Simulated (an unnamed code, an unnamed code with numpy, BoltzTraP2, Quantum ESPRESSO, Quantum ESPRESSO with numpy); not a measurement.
# Quantum ESPRESSO and the unnamed code on the carriers of CsH (invented, NiAs type)

How far can the band-edge numbers of CsH (invented, NiAs type) be trusted? Compute them twice, with different programs.

Method: DFT PBEsol, scalar-relativistic, plane waves, PseudoDojo norm-conserving pseudopotentials, in Quantum ESPRESSO 7.5 and the unnamed code.

Most raw output is cut from this account.

## (1) The structure

The structure is hexagonal, space group P6_3/mmc (No. 194). Conventional cell: a = 4.280 Å, b = 4.280 Å, c = 7.678 Å, α = 90.00°, β = 90.00°, γ = 120.00°. Cs has 6 H at 3.13 Å nearest. Nearest to H lie 6 Cs at 3.13 Å. Farther neighbours are not listed.

## (2) Ground state, Quantum ESPRESSO

The self-consistent density of the unstrained cell, on which its band runs build.

scf.in

```
&control
   calculation = 'scf'
   prefix = 'x'
   outdir = './tmp'
   pseudo_dir = './pseudo'
   tprnfor = .true.
   tstress = .true.
/
&system
   ibrav = 0
   nat = 4
   ntyp = 2
   ecutwfc = 72.0
   occupations = 'fixed'
   nbnd = 12
/
&electrons
   conv_thr = 1.0d-12
   mixing_beta = 0.7
   electron_maxstep = 100
/
ATOMIC_SPECIES
 Cs    132.9055  Cs.upf
 H       1.0080  H.upf
CELL_PARAMETERS angstrom
     4.279858540    0.000000000    0.000000000
    -2.139929270    3.706466221    0.000000000
     0.000000000    0.000000000    7.678451730
ATOMIC_POSITIONS crystal
 Cs     0.000000000   0.000000000   0.000000000
 Cs     0.000000000   0.000000000   0.500000000
 H      0.333333333   0.666666667   0.250000000
 H      0.666666667   0.333333333   0.750000000
K_POINTS automatic
 6 6 4 0 0 0
```

Command:

```console
OMP_NUM_THREADS=1 mpirun -n 4 pw.x -nk 4 -in scf.in > scf.out
```

Numbers from this step:

```yaml
free_energy: -1303.8138 eV
energy_per_atom: -325.9535 eV
volume_per_atom: 30.45 Å³
pressure: 0.004667 GPa
gap_on_the_ground_state_mesh: 2.000 eV
```

At this level the gap is 2.00 eV on the k-mesh of the self-consistent run, which can miss the band edges.

## (3) Bands over the whole zone, Quantum ESPRESSO

A mesh of 18×18×8 points at fixed density shows where the extrema lie and feeds the interpolation.

nscf.in, as its differences from scf.in of step 2:

```diff
@@ -1,3 +1,4 @@
 &control
-   calculation = 'scf'
+  verbosity = 'high'
+   calculation = 'nscf'
    prefix = 'x'
@@ -5,6 +6,5 @@
    pseudo_dir = './pseudo'
-   tprnfor = .true.
-   tstress = .true.
 /
 &system
+  nbnd = 20
    ibrav = 0
@@ -14,5 +14,6 @@
    occupations = 'fixed'
-   nbnd = 12
 /
 &electrons
+  diago_full_acc = .true.
+  diago_thr_init = 1.0d-9
    conv_thr = 1.0d-12
@@ -34,2 +35,2 @@
 K_POINTS automatic
- 6 6 4 0 0 0
+ 18 18 8 0 0 0
```

Command:

```console
OMP_NUM_THREADS=1 mpirun -n 4 pw.x -nk 4 -in nscf.in > nscf.out
```

This step gave:

```yaml
gap_on_the_band_mesh: 2.000 eV
```

## (4) Effective masses, Quantum ESPRESSO

Central differences along 13 directions give the curvature at each extremum. Two step lengths are used, which the caption names.

bands.in, as its differences from nscf.in of step 3:

```diff
@@ -2,3 +2,3 @@
   verbosity = 'high'
-   calculation = 'nscf'
+   calculation = 'bands'
    prefix = 'x'
@@ -34,3 +34,12 @@
  H      0.666666667   0.333333333   0.750000000
-K_POINTS automatic
- 18 18 8 0 0 0
+K_POINTS crystal
+ 212
+   0.000000000 -0.500000000  0.000000000 1
+   0.027246426 -0.513623213  0.000000000 1
+   0.000000000 -0.476403903  0.000000000 1
+   0.000000000 -0.500000000  0.048882542 1
+   0.019266132 -0.492948106  0.000000000 1
+   0.019266132 -0.526318026  0.000000000 1
+   0.019266132 -0.509633066  0.034565177 1
+   0.019266132 -0.509633066 -0.034565177 1
+      [... 204 more points cut here ...]
```

Command:

```console
OMP_NUM_THREADS=1 mpirun -n 4 pw.x -nk 4 -in bands.in > bands.out
```

This step gave:

```
gap                             : 2.000 eV
least direct gap at the extrema : 2.000 eV
```

Principal masses from central differences at 0.008 and 0.03 1/Å; none where several bands meet, where no mass tensor could be fitted or where the gap at the point is too small for a parabola; 0.04 and 0.08 1/Å away from Γ, where the plane-wave count jumps with k. Band extrema:

| band | point | k1 | k2 | k3 | valleys in the zone | degeneracy | E - E_VBM (eV) | direct gap there (eV) | m1 (m_e) | m2 (m_e) | m3 (m_e) | DOS mass of one valley (m_e) | conductivity mass (m_e) | non-parabolicity (1/eV) |
| --- | --- | --- | --- | --- | --- | --- | --- | --- | --- | --- | --- | --- | --- | --- |
| conduction | M | 0 | -0.5 | 0 | 3 | 1 | 2 | 2 | 0.377 | 0.518 | 0.663 | 0.506 | 0.492 | - |
| conduction | Γ | 0 | 0 | 0 | 1 | 1 | 2.436 | 2.577 | 0.354 | 0.437 | 0.437 | 0.407 | 0.405 | - |
| valence | M | 0 | -0.5 | 0 | 3 | 1 | 0 | 2 | 0.487 | 0.623 | 0.883 | 0.645 | 0.626 | - |
| valence | Γ | 0 | 0 | 0 | 1 | 1 | -0.1414 | 2.577 | 0.427 | 0.879 | 0.879 | 0.691 | 0.65 | - |

Cartesian directions of the cell. Directional masses, by row:

| band | point | branch from the edge | offset from the edge (eV) | m along 100 (m_e) | m along 010 (m_e) | m along 001 (m_e) | m along 110 (m_e) | m along 101 (m_e) | m along 011 (m_e) | m along 111 (m_e) |
| --- | --- | --- | --- | --- | --- | --- | --- | --- | --- | --- |
| conduction | M | 1 | 0 | 0.518 | 0.376 | 0.663 | 0.436 | 0.581 | 0.481 | 0.492 |
| conduction | Γ | 1 | 0 | 0.437 | 0.436 | 0.354 | 0.437 | 0.391 | 0.391 | 0.405 |
| valence | M | 1 | 0 | 0.882 | 0.487 | 0.621 | 0.627 | 0.731 | 0.548 | 0.627 |
| valence | Γ | 1 | 0 | 0.879 | 0.878 | 0.427 | 0.879 | 0.574 | 0.574 | 0.651 |

The refined gap is 2.000 eV, within a few meV of the value on the ground-state mesh. Spin–orbit coupling is left out, and with these heavy atoms it can move the edges and change the masses.

## (5) Transport from the interpolated bands, Quantum ESPRESSO

The bands are interpolated by star functions and summed on a fine mesh. With rigid bands and one relaxation time τ, the Seebeck coefficient is free of τ and the conductivities scale with it.

This step: DFT PBEsol, scalar-relativistic, plane waves, PseudoDojo norm-conserving pseudopotentials (Quantum ESPRESSO with numpy post-processing).

Numbers from this step:

```
hole density-of-states mass at 300 K     : 1.42 m_e, all valleys
electron density-of-states mass at 300 K : 1.09 m_e, all valleys; rough where light
gap used                                 : 2.000 eV
```

Mean of the diagonal. Seebeck coefficient against n-type doping:

| n-type doping (cm^-3) | 300 K (μV/K) | 600 K (μV/K) | 900 K (μV/K) |
| --- | --- | --- | --- |
| 1.0e17 | -701 | -790 | -845 |
| 1.0e18 | -503 | -592 | -647 |
| 3.0e18 | -409 | -497 | -552 |
| 1.0e19 | -307 | -394 | -449 |
| 3.0e19 | -217 | -301 | -355 |
| 1.0e20 | -129 | -204 | -256 |
| 3.0e20 | -68.6 | -126 | -172 |
| 1.0e21 | -34.9 | -69.4 | -101 |

Mean of the diagonal. Table of Seebeck coefficient by p-type doping:

| p-type doping (cm^-3) | 300 K (μV/K) | 600 K (μV/K) | 900 K (μV/K) |
| --- | --- | --- | --- |
| 1.0e17 | 736 | 833 | 895 |
| 1.0e18 | 537 | 635 | 697 |
| 3.0e18 | 443 | 540 | 602 |
| 1.0e19 | 341 | 437 | 499 |
| 3.0e19 | 250 | 344 | 405 |
| 1.0e20 | 158 | 246 | 305 |
| 3.0e20 | 92.2 | 165 | 218 |
| 1.0e21 | 50.4 | 97.8 | 136 |

Settings: bands on 18×18×8 points, 1205 star functions (5 a point), sums on 105×105×50; no shift of the gap.

The thermal density-of-states mass of electrons, 1.1 mₑ, agrees with 1.0 mₑ from the curvature and the valley count.

## (6) Deformation potentials, Quantum ESPRESSO

Levels of different cells share no zero. Differences between bands need none; single edges are taken against the potential at the nuclei and a deep semicore band.

Numbers from this step:

```yaml
modulus_for_uniform_scaling_voigt: 10.5 GPa
conduction_volume_potential: 1.72 eV, from the deepest semicore band
valence_volume_potential: -0.255 eV, from the deepest semicore band
longitudinal_constants: 17.4, 17.4, 33.3 GPa, along x, y and z of the run's Cartesian frame, ions relaxed
effective_acoustic_potentials: 1.75, 0.33 eV, electrons and holes, as the scattering model takes them: the volume part, with a shear part where a uniaxial potential or b and d were obtained; below cubic symmetry the r.m.s. over the strain directions that were run, each counted once
bulk_modulus: 10.1 GPa
volume_deformation_potential_of_the_gap: 1.976 eV, dE_gap/dlnV
pressure_coefficient_of_the_gap: -194.7 meV/GPa
```

Central differences at +-0.01; hydro per unit volume strain; mean over a degenerate set; potential at the nuclei: smooth potential under a Gaussian of 0.2 Å, mean over atoms; neither reference gives absolute potentials. Deformation, by row:

| strain | band | point | kx (Å⁻¹) | ky (Å⁻¹) | kz (Å⁻¹) | dE/d(strain), from the electrostatic potential at the nuclei (eV) | the same from the deepest semicore band (eV) | lowest branch less the mean (eV) | highest branch less the mean (eV) |
| --- | --- | --- | --- | --- | --- | --- | --- | --- | --- |
| hydro | conduction | M | -0.734 | 0.424 | 0 | 1.815 | 1.72 | - | - |
| hydro | conduction | Γ | 0 | 0 | 0 | -0.232 | -0.326 | - | - |
| hydro | valence | M | -0.734 | 0.424 | 0 | -0.161 | -0.255 | - | - |
| xx | conduction | M | -0.734 | 0.424 | 0 | 1.739 | 1.75 | - | - |
| xx | conduction | M | 0 | -0.848 | 0 | 1.474 | 1.484 | - | - |
| xx | conduction | Γ | 0 | 0 | 0 | 1.084 | 1.094 | - | - |
| xx | valence | M | -0.734 | 0.424 | 0 | -0.53 | -0.52 | - | - |
| xx | valence | M | 0 | -0.848 | 0 | 0.139 | 0.149 | - | - |
| zz | conduction | M | -0.734 | 0.424 | 0 | 2.144 | 1.836 | - | - |
| zz | conduction | Γ | 0 | 0 | 0 | -2.859 | -3.166 | - | - |
| zz | valence | M | -0.734 | 0.424 | 0 | 0.138 | -0.169 | - | - |

One per cent more volume, by uniform scaling, moves the gap of 2.00 eV by +20 meV.

## (7) Zone-centre phonons and dielectric response, Quantum ESPRESSO

The response to fields and displacements at Γ gives ε∞, the Born charges and the optical modes.

This step: DFT PBEsol, scalar-relativistic, plane waves, PseudoDojo norm-conserving pseudopotentials (Quantum ESPRESSO 7.5).

ph.in

```
phonons
&inputph
   prefix = 'x'
   outdir = './tmp'
   fildyn = 'g.dyn'
   tr2_ph = 1.0d-16
   epsil = .true.
/
0.000000000 0.000000000 0.000000000
```

scf.in is that of step 2.

Command:

```console
OMP_NUM_THREADS=1 mpirun -n 4 ph.x -nk 4 -in ph.in > ph.out
```

ε∞:

```
3.28 0.00 0.00
0.00 3.28 0.00
0.00 0.00 3.39
```

Born charge (rows field, columns displacement), before the sum rule (e), principal values of the symmetric part by kind of site:

| atom | atoms with these values | low | middle | high | mean |
| --- | --- | --- | --- | --- | --- |
| Cs1 | 2 | 1.11 | 1.11 | 1.16 | 1.13 |
| H3 | 2 | -1.16 | -1.12 | -1.12 | -1.13 |

In full for H3:

```
-1.12  0.00  0.00
 0.00 -1.12  0.00
 0.00  0.00 -1.16
```

Normalised displacements of the dynamical-matrix file; no sum rule. Modes at Γ, with each element's share of the kinetic energy (negative means imaginary):

| mode | frequency (cm⁻¹) | symmetry | Cs % | H % |
| --- | --- | --- | --- | --- |
| 1 | -5.7 | E_1u I | 99 | 1 |
| 2 | -5.7 | E_1u I | 99 | 1 |
| 3 | -3.9 | A_2u I | 99 | 1 |
| 4 | 27.5 | E_2u | 100 | 0 |
| 5 | 27.5 | E_2u | 100 | 0 |
| 6 | 81.2 | B_2u | 100 | 0 |
| 7 | 376.0 | E_1u I | 1 | 99 |
| 8 | 376.0 | E_1u I | 1 | 99 |
| 9 | 422.0 | A_2u I | 1 | 99 |
| 10 | 473.0 | E_2g R | 0 | 100 |
| 11 | 473.0 | E_2g R | 0 | 100 |
| 12 | 715.5 | B_1g | 0 | 100 |

Displacements in mode 4 (27.5 cm⁻¹), the largest set to 1:
```
Cs1  0.00 -1.00  0.00
Cs2  0.00  1.00  0.00
H3   0.00  0.00  0.00
H4   0.00  0.00  0.00
```

Displacements in mode 12 (715.5 cm⁻¹), the largest set to 1:
```
Cs1  0.00  0.00  0.00
Cs2  0.00  0.00  0.00
H3   0.00  0.00 -1.00
H4   0.00  0.00  1.00
```

The principal values of the ε∞ are 3.28, 3.28 and 3.39. Mean Born charge (rows field, columns displacement), before the sum rule: Cs1 1.13, H3 -1.13 e.

## (8) Modes, infrared intensities and the static constant, Quantum ESPRESSO

The dynamical matrix is diagonalised with the sum rule, and the modes' dipoles give the ionic part of the static constant.

dynmat.in

```
&input
   fildyn = 'g.dyn'
   asr = 'simple'
   fileig = 'dynmat.eig'
   lperm = .true.
/
```

Command:

```console
dynmat.x -in dynmat.in > dynmat.out
```

Unit eigenvectors of the mass-weighted matrix after the sum rule; no LO-TO term. Modes at Γ, with each element's share of the kinetic energy:

| mode | frequency (cm⁻¹) | symmetry | Cs % | H % |
| --- | --- | --- | --- | --- |
| 1 | 0.0 | E_1u I | 99 | 1 |
| 2 | 0.0 | E_1u I | 99 | 1 |
| 3 | 0.0 | A_2u I | 99 | 1 |
| 4 | 27.8 | E_2u | 100 | 0 |
| 5 | 27.8 | E_2u | 100 | 0 |
| 6 | 81.3 | B_2u | 100 | 0 |
| 7 | 378.8 | E_1u I | 1 | 99 |
| 8 | 378.8 | E_1u I | 1 | 99 |
| 9 | 423.6 | A_2u I | 1 | 99 |
| 10 | 475.3 | E_2g R | 0 | 100 |
| 11 | 475.3 | E_2g R | 0 | 100 |
| 12 | 716.4 | B_1g | 0 | 100 |

Each mode apart, no LO-TO term. Lines of the infrared spectrum (strongest = 100):

| position (cm⁻¹) | lines merged | label | IR intensity, relative |
| --- | --- | --- | --- |
| 28 | 2 | E_2u | 0.0 |
| 81 | 1 | B_2u | 0.0 |
| 379 | 2 | E_1u I | 100 |
| 424 | 1 | A_2u I | 54 |
| 475 | 2 | E_2g R | 0.0 |
| 716 | 1 | B_1g | 0.0 |

ε₀ (ions relaxed, fixed cell):

```
10.27  0.00  0.00
 0.00 10.27  0.00
 0.00  0.00  9.46
```

The highest mode in this list at Γ, 716.4 cm⁻¹, is mostly motion of H (100 % of the kinetic energy). The infrared spectrum is led by the line at 379 cm⁻¹ (E_1u I), followed by 424 (A_2u I).

## (9) Bands over the whole zone, the unnamed code

This step: DFT PBEsol, scalar-relativistic, plane waves, PseudoDojo norm-conserving pseudopotentials (unnamed code).

input.yaml

```yaml
crystal:
  lattice:
    - [4.2798585404, 0.0, 0.0]
    - [-2.1399292702, 3.7064662206, 0.0]
    - [0.0, 0.0, 7.67845173]
  atoms:
    - { symbol: Cs, position: [0.0, 0.0, 0.0] }
    - { symbol: Cs, position: [0.0, 0.0, 0.5] }
    - { symbol: H, position: [0.3333333333, 0.6666666667, 0.25] }
    - { symbol: H, position: [0.6666666667, 0.3333333333, 0.75] }
kpoints:
  mp_grid: { grid: [6, 6, 4] }
  band_path:
    path:
      - [[0.0, 0.0, 0.0], [0.5, 0.0, 0.0], [0.33333333, 0.33333333, 0.0], [0.0, 0.0, 0.0], [0.0, 0.0, 0.5], [0.5, 0.0, 0.5], [0.33333333, 0.33333333, 0.5], [0.0, 0.0, 0.5]]
      - [[0.5, 0.0, 0.5], [0.5, 0.0, 0.0]]
      - [[0.33333333, 0.33333333, 0.5], [0.33333333, 0.33333333, 0.0]]
    npoints: 8
hamiltonian:
  xc: pbesol
  pseudopotentials: { kind: nc, accuracy: standard }
scf:
  occupations: { method: gaussian, width: 0.01 }
  n_extra_bands: 10
output:
  eigenvalues: true
  boltztrap: { nscf_kmesh: [18, 18, 8] }
basis:
  ecutwfc: 979.61
checkpoint:
  read: start.run
  write: ck
  compress: false
  write_wavefunctions: false
  write_every: 100000
```

Command:

```console
dft run input.yaml --threads 4 --pin off --max-ram 9216MiB --backend cpu --events-out ev --progress --plain --runs-dir out
```

The job ended after 15 s (4 threads; peak memory 1 GiB).

This step gave:

* free energy: -1303.8127 eV
* energy per atom: -325.9532 eV
* direct gap on the ground-state mesh: 2.000 eV

Electronic bands along the path, in eV, zero at the Fermi level of the run; v1 is the highest filled band, c1 the lowest empty one:

| point | v2 | v1 | c1 | c2 | c3 | c4 |
| --- | --- | --- | --- | --- | --- | --- |
| Γ | -2.89 | -1.14 | 1.44 | 2.42 | 3.86 | 3.86 |
| halfway | -2.17 | -1.61 | 2.27 | 2.51 | 2.93 | 4.01 |
| M | -2.35 | -1.00 | 1.00 | 2.41 | 2.84 | 3.86 |
| halfway | -2.13 | -1.23 | 1.41 | 2.85 | 2.86 | 3.01 |
| K | -1.69 | -1.69 | 2.21 | 2.21 | 2.62 | 4.23 |
| halfway | -1.93 | -1.77 | 2.36 | 2.80 | 3.02 | 3.16 |
| Γ | -2.89 | -1.14 | 1.44 | 2.42 | 3.86 | 3.86 |
| halfway | -2.64 | -1.46 | 1.82 | 2.61 | 3.97 | 3.97 |
| A | -2.08 | -2.08 | 2.49 | 2.49 | 4.27 | 4.27 |
| halfway | -1.80 | -1.80 | 2.35 | 2.35 | 3.90 | 3.90 |
| L | -1.73 | -1.73 | 1.76 | 1.76 | 4.28 | 4.28 |
| halfway | -1.67 | -1.67 | 2.10 | 2.10 | 3.96 | 3.96 |
| H | -1.62 | -1.62 | 2.32 | 2.32 | 4.22 | 4.22 |
| halfway | -1.75 | -1.75 | 2.52 | 2.52 | 3.53 | 3.53 |
| A | -2.08 | -2.08 | 2.49 | 2.49 | 4.27 | 4.27 |
| jump to L | -1.73 | -1.73 | 1.76 | 1.76 | 4.28 | 4.28 |
| halfway | -2.17 | -1.23 | 1.22 | 2.27 | 3.32 | 4.13 |
| M | -2.35 | -1.00 | 1.00 | 2.41 | 2.84 | 3.86 |
| jump to H | -1.62 | -1.62 | 2.32 | 2.32 | 4.22 | 4.22 |
| halfway | -1.66 | -1.66 | 2.26 | 2.26 | 3.21 | 4.20 |
| K | -1.69 | -1.69 | 2.21 | 2.21 | 2.62 | 4.23 |

The path shows a direct gap of 2.00 eV (valence top at M, conduction bottom at M).

## (10) Effective masses, the unnamed code

input.yaml, the sections that differ from step 9:

```yaml
kpoints:
  mp_grid: { grid: [6, 6, 4] }
output:
  eigenvalues: true
  eigenstates:
    kpoints:
      - [0.0, -0.5, 0.0]
      - [0.005449285, -0.502724643, 0.0]
      - [0.0, -0.495280781, 0.0]
      - [0.0, -0.5, 0.009776508]
      - [0.003853226, -0.498589621, 0.0]
      - [0.003853226, -0.505263605, 0.0]
      - [0.003853226, -0.501926613, 0.006913035]
      - [0.003853226, -0.501926613, -0.006913035]
      [... 204 more points cut here ...]
# crystal, hamiltonian, scf, basis, checkpoint: as in step 9
```

Wall time 19 s (4 threads); peak memory 1.2 GiB.

Principal masses from central differences at 0.008 and 0.03 1/Å; none where several bands meet, where no mass tensor could be fitted or where the gap at the point is too small for a parabola. Band extrema:

| band | point | k1 | k2 | k3 | valleys in the zone | degeneracy | E - E_VBM (eV) | direct gap there (eV) | m1 (m_e) | m2 (m_e) | m3 (m_e) | DOS mass of one valley (m_e) | conductivity mass (m_e) | non-parabolicity (1/eV) |
| --- | --- | --- | --- | --- | --- | --- | --- | --- | --- | --- | --- | --- | --- | --- |
| conduction | M | 0 | -0.5 | 0 | 3 | 1 | 2 | 2 | 0.374 | 0.517 | 0.662 | 0.504 | 0.49 | - |
| conduction | Γ | 0 | 0 | 0 | 1 | 1 | 2.436 | 2.577 | 0.354 | 0.437 | 0.437 | 0.407 | 0.405 | - |
| valence | M | 0 | -0.5 | 0 | 3 | 1 | 0 | 2 | 0.482 | 0.62 | 0.886 | 0.642 | 0.623 | - |
| valence | Γ | 0 | 0 | 0 | 1 | 1 | -0.1414 | 2.577 | 0.427 | 0.879 | 0.879 | 0.691 | 0.65 | - |

Cartesian directions of the cell. Directional masses, by row:

| band | point | branch from the edge | offset from the edge (eV) | m along 100 (m_e) | m along 010 (m_e) | m along 001 (m_e) | m along 110 (m_e) | m along 101 (m_e) | m along 011 (m_e) | m along 111 (m_e) |
| --- | --- | --- | --- | --- | --- | --- | --- | --- | --- | --- |
| conduction | M | 1 | 0 | 0.517 | 0.374 | 0.662 | 0.434 | 0.58 | 0.478 | 0.49 |
| conduction | Γ | 1 | 0 | 0.437 | 0.436 | 0.354 | 0.437 | 0.391 | 0.391 | 0.405 |
| valence | M | 1 | 0 | 0.88 | 0.481 | 0.62 | 0.626 | 0.729 | 0.541 | 0.625 |
| valence | Γ | 1 | 0 | 0.879 | 0.878 | 0.427 | 0.879 | 0.574 | 0.574 | 0.651 |

The refined gap is 2.000 eV, within a few meV of the value on the ground-state mesh. Spin–orbit coupling is left out, and with these heavy atoms it can move the edges and change the masses.

## (11) Transport from the interpolated bands, the unnamed code

This step: DFT PBEsol, scalar-relativistic, plane waves, PseudoDojo norm-conserving pseudopotentials (unnamed code with numpy post-processing).

(Part 1 of 2 ends here.)

[Launcher and loader lines and one remark on files are left out of these logs.]

[Logs are printed without paths, hosts, clocks, repeated set-up lines and the standing remarks that a program may print on its own settings, such as how far it seeks lower states.]

[Hosts, paths, dates, database ids (printed as entryN), source tags and the programs' standing remarks are cut or masked in the printed files.]
